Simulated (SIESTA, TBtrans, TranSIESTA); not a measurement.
# Transport through Ag(111) with the stacking steps -, first of a series, part 2 of 4

How does the conductance change along a series of junctions, the first being Ag(111) with the stacking steps -? The current runs along the third cell vector; the first and last atoms are layers of the leads.

SIESTA 5.4.2, TranSIESTA 5.4.2 and TBtrans 5.4.2; PBE, numerical atomic orbitals (DZP), PseudoDojo norm-conserving files converted to PSML; Green functions with half-infinite leads (the session's first sound run).

So far. Step 2 (Bulk run of the lead): SIESTA lists orbital radii in bohr. The longest on the lead's atoms, 6.90 bohr, is 3.65 Å, so two such orbitals overlap up to 7.30 Å; the nearest atoms of layers two apart are 9.73 Å apart. The projectors of the pseudopotentials let the Hamiltonian reach a little farther than the overlap. Step 3 (The junction at zero bias, 14 atoms, case reversed …): The open region is not held to a fixed charge; it ends 2.7e-4 electron under neutrality, which is small.

### Step 4. T(E) at 0 V, 14 atoms, case reversed stacking steps 1

This step: PBE, numerical atomic orbitals (DZP), PseudoDojo norm-conserving files converted to PSML; open system by non-equilibrium Green functions (TBtrans 5.4.2).

T(E) comes from the Green function of the saved Hamiltonian with both leads attached, energy by energy.

File TBT.fdf:

```
TS.Voltage 0 eV
%block TBT.k
  18 0 0 0.0
  0 18 0 0.0
  0 0 1 0.0
%endblock TBT.k
%block TBT.Contour.line
  from -1.02 eV to 1.02 eV
  delta 0.04 eV
  method mid-rule
%endblock TBT.Contour.line
TBT.T.Bulk true
TBT.DOS.Gf true
TBT.T.Eig 0
TBT.Elecs.Eta 0.0001 eV
%include DEV.fdf
```

Run with:

```bash
$ OMP_NUM_THREADS=1 mpirun -n 4 tbtrans TBT.fdf > s0.tbt0.out
```

What it wrote:

```text
[set-up: chosen lines alone; mixer, timer, moment and ruler lines and repeats of a warning are left out throughout]
                           *  WELCOME TO TBtrans  *
reinit: Reading from file TBT.fdf
reinit: System Label: DEV
tbt: Number of transport k-points = 164
tbt: Electronic temperature (reference)             =  300.0000 K
tbt: No applied bias
tbt:           >> Electrodes <<
tbt: >> Left
tbt:   Chemical shift                               =    0.000000 eV
tbt:   Electronic temperature                       =  300.000000 K
tbt:   Electrode self-energy imaginary Eta          =  0.1000E-03 eV
tbt: >> Right
tbt:   Chemical shift                               =    0.000000 eV
tbt:   Electronic temperature                       =  300.000000 K
tbt:   Electrode self-energy imaginary Eta          =  0.1000E-03 eV
ts:              >> TBtrans contour <<
 Left principal cell is perfect!
 Right principal cell is perfect!
Region (8): [A]-device
  [ 4 -- 11 ]
  [ 1 -- 3 ]
  [ 4 -- 6 ]
  [ 12 -- 14 ]
  [ 9 -- 11 ]
Region (5): [TRI] device region
tbt: [memory] sum of electrode and sparse: 4.683 MB
tbt: Estimated file size of DEV.TBT.nc: 8.592 MB
[...]
Currents (ensure entire Fermi function window):
Left -> Right, V [V] / I [A]:  0.00000     V /  0.00000     A
Left -> Right, V [V] / P [W]:  0.00000     V /  0.00000     W
```

The job ended after 53 s (4 MPI ranks of Arm Neoverse V1, shared host; peak memory 0.18 GiB).

This step gave:

```
transmission at the Fermi level : 0.7874
open channels of the lead       : 0.8053
conductance                     : 0.7929 G₀
conductance per area            : 8.24e14 S/m²
```

One spin. The transmission by energy, zero at the Fermi level:

energy (eV), transmission and a bar from the least value:
```
   -1.000      0.650 
   -0.920      0.654 #
   -0.880      0.656 #
   -0.800      0.660 #
   -0.720      0.664 ##
   -0.640      0.666 ##
   -0.600      0.667 ##
   -0.520      0.703 #######
   -0.440      0.742 ############
   -0.360      0.767 ###############
   -0.320      0.775 ################
   -0.240      0.781 #################
   -0.160      0.791 ##################
   -0.120      0.795 ###################
   -0.040      0.802 ####################
    0.000      0.787 ##################
    0.040      0.790 ##################
    0.120      0.795 ###################
    0.160      0.796 ###################
    0.240      0.799 ####################
    0.320      0.801 ####################
    0.360      0.802 ####################
    0.440      0.787 ##################
    0.520      0.795 ###################
    0.600      0.797 ###################
    0.640      0.836 ########################
    0.720      0.875 #############################
    0.800      0.878 ##############################
    0.880      0.879 ##############################
    0.920      0.879 ##############################
    1.000      0.879 ##############################
```

At the mean Fermi level; k in fractions of b1, b2. Transmission by k, the first 40 of 164 rows:

| k1 | k2 | weight | t |
| --- | --- | --- | --- |
| -0.4444 | 2.16e-17 | 0.006173 | 0.9994 |
| -0.3889 | 2.33e-17 | 0.006173 | 0.9999 |
| -0.3333 | 1.79e-17 | 0.006173 | 0.9999 |
| -0.2778 | 2.32e-17 | 0.006173 | 0.9999 |
| -0.2222 | 1.08e-17 | 0.006173 | 0.9999 |
| -0.1667 | 8.97e-18 | 0.006173 | 0.9999 |
| -0.1111 | 5.39e-18 | 0.006173 | 0.9998 |
| -0.05556 | 2.70e-18 | 0.006173 | 2.58e-6 |
| 0 | 0 | 0.003086 | 1.88e-9 |
| 0.5 | -1.28e-17 | 0.003086 | 0.214 |
| -0.4444 | 0.05556 | 0.006173 | 0.7139 |
| -0.3889 | 0.05556 | 0.006173 | 0.9999 |
| -0.3333 | 0.05556 | 0.006173 | 0.9999 |
| -0.2778 | 0.05556 | 0.006173 | 0.9999 |
| -0.2222 | 0.05556 | 0.006173 | 0.9998 |
| -0.1667 | 0.05556 | 0.006173 | 0.9999 |
| -0.1111 | 0.05556 | 0.006173 | 0.9999 |
| -0.05556 | 0.05556 | 0.006173 | 0.9995 |
| 0 | 0.05556 | 0.006173 | 2.58e-6 |
| 0.05556 | 0.05556 | 0.006173 | 2.58e-6 |
| 0.1111 | 0.05556 | 0.006173 | 0.9995 |
| 0.1667 | 0.05556 | 0.006173 | 0.9999 |
| 0.2222 | 0.05556 | 0.006173 | 0.9999 |
| 0.2778 | 0.05556 | 0.006173 | 0.9998 |
| 0.3333 | 0.05556 | 0.006173 | 0.9999 |
| 0.3889 | 0.05556 | 0.006173 | 0.9999 |
| 0.4444 | 0.05556 | 0.006173 | 0.9999 |
| 0.5 | 0.05556 | 0.006173 | 0.7136 |
| -0.4444 | 0.1111 | 0.006173 | 4.03e-14 |
| -0.3889 | 0.1111 | 0.006173 | 0.9963 |
| -0.3333 | 0.1111 | 0.006173 | 0.9999 |
| -0.2778 | 0.1111 | 0.006173 | 0.9999 |
| -0.2222 | 0.1111 | 0.006173 | 0.9998 |
| -0.1667 | 0.1111 | 0.006173 | 0.9998 |
| -0.1111 | 0.1111 | 0.006173 | 0.9999 |
| -0.05556 | 0.1111 | 0.006173 | 0.9999 |
| 0 | 0.1111 | 0.006173 | 0.9998 |
| 0.05556 | 0.1111 | 0.006173 | 0.9995 |
| 0.1111 | 0.1111 | 0.006173 | 0.9998 |
| 0.1667 | 0.1111 | 0.006173 | 0.9999 |

Mulliken DOS an atom, one spin over height of the atomic layer and energy from the Fermi level.

Ten even steps from '0' (0.082 states/eV) to '9' (0.195 states/eV), each cell a mean:
```
44444443
45445554
56666665
89999998
45555554
22222332
22222232
12222222
12222222
23333222
23333322
34554443
45555554
56666675
56666776
56666676
56666655
00000000
00000000
01111110
11111121
11111222
```
Columns: height of the atomic layer (Å) from 8.39 to 25.2; rows upwards: energy from the Fermi level (eV) from -1 to 1.

One spin. The open channels of the lead by energy, zero at the Fermi level:

| energy (eV) | open channels of the lead |
| --- | --- |
| -1.000 | 0.670 |
| -0.960 | 0.670 |
| -0.880 | 0.670 |
| -0.840 | 0.670 |
| -0.800 | 0.670 |
| -0.720 | 0.670 |
| -0.680 | 0.670 |
| -0.640 | 0.670 |
| -0.560 | 0.670 |
| -0.520 | 0.707 |
| -0.440 | 0.744 |
| -0.400 | 0.781 |
| -0.360 | 0.781 |
| -0.280 | 0.818 |
| -0.240 | 0.824 |
| -0.200 | 0.824 |
| -0.120 | 0.824 |
| -0.080 | 0.824 |
| -0.040 | 0.824 |
| 0.000 | 0.805 |
| 0.040 | 0.805 |
| 0.080 | 0.805 |
| 0.120 | 0.805 |
| 0.200 | 0.805 |
| 0.240 | 0.805 |
| 0.280 | 0.805 |
| 0.360 | 0.805 |
| 0.400 | 0.805 |
| 0.440 | 0.805 |
| 0.520 | 0.805 |
| 0.560 | 0.805 |
| 0.640 | 0.842 |
| 0.680 | 0.879 |
| 0.720 | 0.879 |
| 0.800 | 0.879 |
| 0.840 | 0.879 |
| 0.880 | 0.879 |
| 0.960 | 0.879 |
| 1.000 | 0.879 |

One spin; device region. Table of density of states, device by energy, zero at the Fermi level; read off at these points:

| energy (eV) | density of states, device (states/eV) |
| --- | --- |
| -1.000 | 0.826 |
| -0.920 | 0.830 |
| -0.800 | 0.771 |
| -0.720 | 0.732 |
| -0.600 | 0.689 |
| -0.520 | 1.18 |
| -0.480 | 1.42 |
| -0.440 | 1.16 |
| -0.400 | 1.34 |
| -0.320 | 1.24 |
| -0.240 | 1.22 |
| -0.160 | 1.16 |
| -0.040 | 1.08 |
| 0.000 | 0.987 |
| 0.040 | 0.961 |
| 0.160 | 0.905 |
| 0.240 | 0.880 |
| 0.320 | 0.865 |
| 0.440 | 0.905 |
| 0.520 | 0.918 |
| 0.600 | 1.09 |
| 0.680 | 1.65 |
| 0.720 | 1.43 |
| 0.800 | 1.19 |
| 0.920 | 1.08 |
| 1.000 | 1.04 |

The conductance is 0.793 G0. By hand: With G0 = 2e²/h = 77.48 µS, G = 0.793 × 77.48 µS = 61.4 µS, a resistance of 16.3 kΩ a cell. Per area that is a resistance of 0.00121 Ω µm².

### Step 5. The junction at zero bias, 16 atoms, case reversed stacking steps 2

This step: PBE, numerical atomic orbitals (DZP), PseudoDojo norm-conserving files converted to PSML; open system by non-equilibrium Green functions (TranSIESTA 5.4.2).

System of this step: Ag(111) with the stacking steps - -. The cell holds 16 atoms: 16 Ag. Its edges and angles: a = 2.934 Å, b = 2.934 Å, c = 38.336 Å, α = 90.0°, β = 90.0°, γ = 60.0°. Regions: left electrode layer, 3 atoms (3 Ag); scattering region, 10 atoms (10 Ag); right electrode layer, 3 atoms (3 Ag). The structure's axis is c.

Changed here: reversed stacking steps 2.

File DEV.fdf:

```
SystemLabel DEV
NumberOfAtoms 16
NumberOfSpecies 1
%block ChemicalSpeciesLabel
  1 47 Ag
%endblock ChemicalSpeciesLabel
LatticeConstant 1.0 Ang
%block LatticeVectors
  2.934493 0.000000 0.000000
  1.467247 2.541346 0.000000
  0.000000 0.000000 38.336058
%endblock LatticeVectors
AtomicCoordinatesFormat Ang
%block AtomicCoordinatesAndAtomicSpecies
  0.000000 0.000000 1.198002 1
  1.467247 0.847115 3.594005 1
  2.934493 1.694230 5.990009 1
  0.000000 0.000000 8.386013 1
  1.467247 0.847115 10.782016 1
  2.934493 1.694230 13.178020 1
  1.467247 0.847115 15.574024 1
  0.000000 0.000000 17.970027 1
  1.467247 0.847115 20.366031 1
  2.934493 1.694230 22.762034 1
  0.000000 0.000000 25.158038 1
  1.467247 0.847115 27.554042 1
  2.934493 1.694230 29.950045 1
  0.000000 0.000000 32.346049 1
  1.467247 0.847115 34.742052 1
  2.934493 1.694230 37.138056 1
%endblock AtomicCoordinatesAndAtomicSpecies
XC.Functional GGA
XC.Authors PBE
PAO.BasisSize DZP
PAO.EnergyShift 0.01 Ry
PAO.SplitNorm 0.15
Mesh.Cutoff 300 Ry
ElectronicTemperature 300 K
Spin non-polarized
MaxSCFIterations 200
SCF.MustConverge true
SCF.DM.Tolerance 0.002
SCF.H.Tolerance 0.03 eV
TS.SCF.DM.Tolerance 0.0001
TS.SCF.H.Tolerance 2.205e-04 Ry
SCF.Mixer.Method Pulay
SCF.Mixer.Weight 0.05
SCF.Mixer.History 10
WriteMullikenPop 1
%block kgrid.MonkhorstPack
  10 0 0 0.0
  0 10 0 0.0
  0 0 2 0.0
%endblock kgrid.MonkhorstPack
%block TS.Elecs
  Left
  Right
%endblock TS.Elecs
%block TS.Elec.Left
  HS ELEC.TSHS
  DM-init bulk
  chemical-potential Left
  semi-inf-direction -A3
  electrode-position 1
  bulk true
  Eta 0.0001 eV
  Out-of-core true
  tbt.Out-of-core false
%endblock TS.Elec.Left
%block TS.Elec.Right
  HS ELEC.TSHS
  DM-init bulk
  chemical-potential Right
  semi-inf-direction +A3
  electrode-position end -1
  bulk true
  Eta 0.0001 eV
  Out-of-core true
  tbt.Out-of-core false
%endblock TS.Elec.Right
%block TS.ChemPots
  Left
  Right
%endblock TS.ChemPots
%block TS.ChemPot.Left
  mu V/2
  contour.eq
    begin
      C-Left
      T-Left
    end
%endblock TS.ChemPot.Left
%block TS.Contour.C-Left
  part circle
  from -110.0 eV + V/2 to -10 kT + V/2
  points 40
  method g-legendre
%endblock TS.Contour.C-Left
%block TS.Contour.T-Left
  part tail
  from prev to inf
  points 10
  method g-fermi
%endblock TS.Contour.T-Left
%block TS.ChemPot.Right
  mu -V/2
  contour.eq
    begin
      C-Right
      T-Right
    end
%endblock TS.ChemPot.Right
%block TS.Contour.C-Right
  part circle
  from -110.0 eV - V/2 to -10 kT - V/2
  points 40
  method g-legendre
%endblock TS.Contour.C-Right
%block TS.Contour.T-Right
  part tail
  from prev to inf
  points 10
  method g-fermi
%endblock TS.Contour.T-Right
TS.Elecs.Neglect.Principal true
TS.Contours.Eq.Pole 2.5 eV
%block TS.Contours.nEq
  neq
%endblock TS.Contours.nEq
%block TS.Contour.nEq.neq
  part line
  from -|V|/2 - 5 kT to |V|/2 + 5 kT
  delta 0.02 eV
  method mid-rule
%endblock TS.Contour.nEq.neq
Diag.ParallelOverK true
SaveElectrostaticPotential true
DM.UseSaveDM true
SolutionMethod transiesta
TS.Voltage 0 eV
TS.SCF.dQ.Converge false
TS.Contours.nEq.Eta 0.005 eV
```

Run with:

```bash
$ OMP_NUM_THREADS=1 mpirun -n 4 siesta DEV.fdf > s1.scf0.out
```

What it wrote:

```text
[...]
initatomlists: Number of atoms, orbitals, and projectors:     16   304   288
siesta: k-grid: Number of k-points = 116
ts: Voltage                                         =    0.0000 Volts
Attempting to read DM, EDM from TSDE file... Failed...
Attempting to read DM from file... Failed...
InitMesh: MESH = 30 x 30 x 400 = 360000
[...]
iscf     Eharris(eV)        E_KS(eV)     FreeEng(eV)     dDmax    Ef(eV) dHmax(eV)
[...]
ts-scf:   11   -75799.991712   -75800.003936   -75800.003936  0.000485 -3.257690  0.068378
[...]
ts-scf:   13   -75800.017850   -75800.015075   -75800.015075  0.000112 -3.257690  0.001740
ts-q:   189.726    56.724     0.274    56.724     0.274 -0.235E-02
ts-scf:   14   -75800.013748   -75800.014413   -75800.014413  0.000017 -3.257690  0.001929
[...]
SCF Convergence by DM+H criterion
max |DM_out - DM_in|         :     0.0000165134
max |H_out - H_in|      (eV) :     0.0019294757
     Q(TS) - Q(dev)          :    -0.0023509473
SCF cycle converged after 14 iterations
Total charge                  [Q]  :    303.99765
Excess charge                [dQ]  : -2.35095E-03
siesta:         Total =  -67474.041647
siesta:         Fermi =      -3.257690
Job completed
```

Run time: 2.5 min. Hardware: 4 MPI ranks; peak memory 0.9 GiB.

The open region is not held to a fixed charge; it ends 0.0024 electron under neutrality, which is small.

### Step 6. Transmission at zero bias, 16 atoms, case reversed stacking steps 2

This step: PBE, numerical atomic orbitals (DZP), PseudoDojo norm-conserving files converted to PSML; open system by non-equilibrium Green functions (TBtrans 5.4.2).

TBT.fdf is that of step 4.

Run with:

```bash
$ OMP_NUM_THREADS=1 mpirun -n 4 tbtrans TBT.fdf > s1.tbt0.out
```

What it wrote:

```text
[set-up: chosen lines alone; mixer, timer, moment and ruler lines and repeats of a warning are left out throughout]
                           *  WELCOME TO TBtrans  *
reinit: Reading from file TBT.fdf
reinit: System Label: DEV
tbt: Number of transport k-points = 164
tbt: Electronic temperature (reference)             =  300.0000 K
tbt: No applied bias
tbt:           >> Electrodes <<
tbt: >> Left
tbt:   Chemical shift                               =    0.000000 eV
tbt:   Electronic temperature                       =  300.000000 K
[...]
tbt:   Electronic temperature                       =  300.000000 K
tbt:   Electrode self-energy imaginary Eta          =  0.1000E-03 eV
ts:              >> TBtrans contour <<
 Left principal cell is perfect!
 Right principal cell is perfect!
Region (10): [A]-device
  [ 4 -- 13 ]
  [ 1 -- 3 ]
  [ 4 -- 6 ]
  [ 14 -- 16 ]
  [ 11 -- 13 ]
Region (5): [TRI] device region
tbt: [memory] sum of electrode and sparse: 5.213 MB
tbt: Estimated file size of DEV.TBT.nc: 9.805 MB
[...]
Currents (ensure entire Fermi function window):
Left -> Right, V [V] / I [A]:  0.00000     V /  0.00000     A
Left -> Right, V [V] / P [W]:  0.00000     V /  0.00000     W
```

The job ended after 55 s (4 MPI ranks; peak memory 0.18 GiB).

One spin. Transmission against energy, zero at the Fermi level:

energy (eV), transmission and a bar from the least value:
```
   -1.000      0.651 
   -0.920      0.655 #
   -0.880      0.658 #
   -0.800      0.663 ##
   -0.720      0.667 ##
   -0.640      0.669 ##
   -0.600      0.669 ##
   -0.520      0.703 #######
   -0.440      0.743 ############
   -0.360      0.768 ###############
   -0.320      0.776 #################
   -0.240      0.786 ##################
   -0.160      0.800 ####################
   -0.120      0.806 #####################
   -0.040      0.814 ######################
    0.000      0.799 ####################
    0.040      0.801 ####################
    0.120      0.804 ####################
    0.160      0.804 ####################
    0.240      0.804 ####################
    0.320      0.804 ####################
    0.360      0.803 ####################
    0.440      0.786 ##################
    0.520      0.795 ###################
    0.600      0.797 ###################
    0.640      0.835 ########################
    0.720      0.874 ##############################
    0.800      0.877 ##############################
    0.880      0.877 ##############################
    0.920      0.877 ##############################
    1.000      0.878 ##############################
```

The conductance is 0.804 G0, 1.5 % over that of the case reversed stacking steps 1. Per area that is a resistance of 0.00120 Ω µm².

### Step 7. The junction at zero bias, 15 atoms, case reversed stacking steps 3

This step: PBE, numerical atomic orbitals (DZP), PseudoDojo norm-conserving files converted to PSML; open system by non-equilibrium Green functions (TranSIESTA 5.4.2).

System of this step: Ag(111) with the stacking steps - - -. The cell holds 15 atoms: 15 Ag. Cell: a = 2.934 Å, b = 2.934 Å, c = 35.940 Å, α = 90.0°, β = 90.0°, γ = 60.0°. Regions: left electrode layer, 3 atoms (3 Ag); scattering region, 9 atoms (9 Ag); right electrode layer, 3 atoms (3 Ag). The structure's axis is c.

Changed here: reversed stacking steps 3.

Changes to DEV.fdf since step 5:

```diff
@@ -1,3 +1,3 @@
 SystemLabel DEV
-NumberOfAtoms 16
+NumberOfAtoms 15
 NumberOfSpecies 1
@@ -10,3 +10,3 @@
   1.467247 2.541346 0.000000
-  0.000000 0.000000 38.336058
+  0.000000 0.000000 35.940054
 %endblock LatticeVectors
@@ -22,10 +22,9 @@
   0.000000 0.000000 17.970027 1
-  1.467247 0.847115 20.366031 1
-  2.934493 1.694230 22.762034 1
-  0.000000 0.000000 25.158038 1
-  1.467247 0.847115 27.554042 1
-  2.934493 1.694230 29.950045 1
-  0.000000 0.000000 32.346049 1
-  1.467247 0.847115 34.742052 1
-  2.934493 1.694230 37.138056 1
+  2.934493 1.694230 20.366031 1
+  0.000000 0.000000 22.762034 1
+  1.467247 0.847115 25.158038 1
+  2.934493 1.694230 27.554042 1
+  0.000000 0.000000 29.950045 1
+  1.467247 0.847115 32.346049 1
+  2.934493 1.694230 34.742052 1
 %endblock AtomicCoordinatesAndAtomicSpecies
```

Run with:

```bash
$ OMP_NUM_THREADS=1 mpirun -n 4 siesta DEV.fdf > s2.scf0.out
```

What it wrote:

```text
[...]
initatomlists: Number of atoms, orbitals, and projectors:     15   285   270
siesta: k-grid: Number of k-points = 116
ts: Voltage                                         =    0.0000 Volts
Attempting to read DM, EDM from TSDE file... Failed...
Attempting to read DM from file... Failed...
InitMesh: MESH = 30 x 30 x 384 = 345600
[...]
iscf     Eharris(eV)        E_KS(eV)     FreeEng(eV)     dDmax    Ef(eV) dHmax(eV)
[...]
ts-scf:   10   -71582.905033   -71582.924893   -71582.924893  0.000406 -3.215737  0.044860
[...]
ts-scf:   12   -71582.902926   -71582.920027   -71582.920027  0.000727 -3.215737  0.005673
ts-q:   170.727    56.724     0.275    56.724     0.275  0.128E-02
ts-scf:   13   -71582.912377   -71582.916392   -71582.916392  0.000063 -3.215737  0.001122
[...]
SCF Convergence by DM+H criterion
max |DM_out - DM_in|         :     0.0000633108
max |H_out - H_in|      (eV) :     0.0011218580
     Q(TS) - Q(dev)          :     0.0012835508
SCF cycle converged after 13 iterations
Total charge                  [Q]  :    285.00128
Excess charge                [dQ]  :  1.28355E-03
siesta:         Total =  -63256.943625
siesta:         Fermi =      -3.215737
Job completed
```

It took 2.2 min on 4 MPI ranks; peak memory 0.88 GiB.

The open region is not held to a fixed charge; it ends 0.0013 electron over neutrality, which is small.

### Step 8. T(E) at 0 V, 15 atoms, case reversed stacking steps 3

This step: PBE, numerical atomic orbitals (DZP), PseudoDojo norm-conserving files converted to PSML; open system by non-equilibrium Green functions (TBtrans 5.4.2).

TBT.fdf is that of step 6.

Run with:

```bash
$ OMP_NUM_THREADS=1 mpirun -n 4 tbtrans TBT.fdf > s2.tbt0.out
```

What it wrote:

```text
[set-up: chosen lines alone; mixer, timer, moment and ruler lines and repeats of a warning are left out throughout]
                           *  WELCOME TO TBtrans  *
reinit: Reading from file TBT.fdf
reinit: System Label: DEV
tbt: Number of transport k-points = 164
tbt: Electronic temperature (reference)             =  300.0000 K
tbt: No applied bias
tbt:           >> Electrodes <<
tbt: >> Left
tbt:   Chemical shift                               =    0.000000 eV
tbt:   Electronic temperature                       =  300.000000 K
[...]
tbt:   Electronic temperature                       =  300.000000 K
tbt:   Electrode self-energy imaginary Eta          =  0.1000E-03 eV
ts:              >> TBtrans contour <<
 Left principal cell is perfect!
 Right principal cell is perfect!
Region (9): [A]-device
  [ 4 -- 12 ]
  [ 1 -- 3 ]
  [ 4 -- 6 ]
  [ 13 -- 15 ]
  [ 10 -- 12 ]
Region (5): [TRI] device region
tbt: [memory] sum of electrode and sparse: 4.947 MB
tbt: Estimated file size of DEV.TBT.nc: 9.199 MB
[...]
Currents (ensure entire Fermi function window):
Left -> Right, V [V] / I [A]:  0.00000     V /  0.00000     A
Left -> Right, V [V] / P [W]:  0.00000     V /  0.00000     W
```

Elapsed: 54 s, on 4 MPI ranks; peak memory 0.19 GiB.

One spin. The transmission by energy, zero at the Fermi level:

| energy (eV) | transmission |
| --- | --- |
| -1.000 | 0.649 |
| -0.920 | 0.655 |
| -0.800 | 0.667 |
| -0.720 | 0.669 |
| -0.600 | 0.667 |
| -0.520 | 0.701 |
| -0.440 | 0.741 |
| -0.320 | 0.777 |
| -0.240 | 0.786 |
| -0.160 | 0.805 |
| -0.040 | 0.819 |
| 0.000 | 0.802 |
| 0.040 | 0.802 |
| 0.160 | 0.800 |
| 0.240 | 0.798 |
| 0.320 | 0.798 |
| 0.440 | 0.783 |
| 0.520 | 0.794 |
| 0.600 | 0.798 |
| 0.720 | 0.875 |
| 0.800 | 0.877 |
| 0.920 | 0.878 |
| 1.000 | 0.879 |

The conductance is 0.807 G0, 1.8 % over that of the case reversed stacking steps 1. Per area that is a resistance of 0.00119 Ω µm².

(Continued in part 3 of 4.)

[Logs are printed without paths, hosts, clocks, repeated set-up lines and the standing remarks that a program may print on its own settings, such as how far it seeks lower states.]

[Hosts, paths, dates, database ids (printed as entryN), source tags and the programs' standing remarks are cut or masked in the printed files.]

[The hand estimate by Mott's formula is printed only where it lies within 25 % of the full integral.]
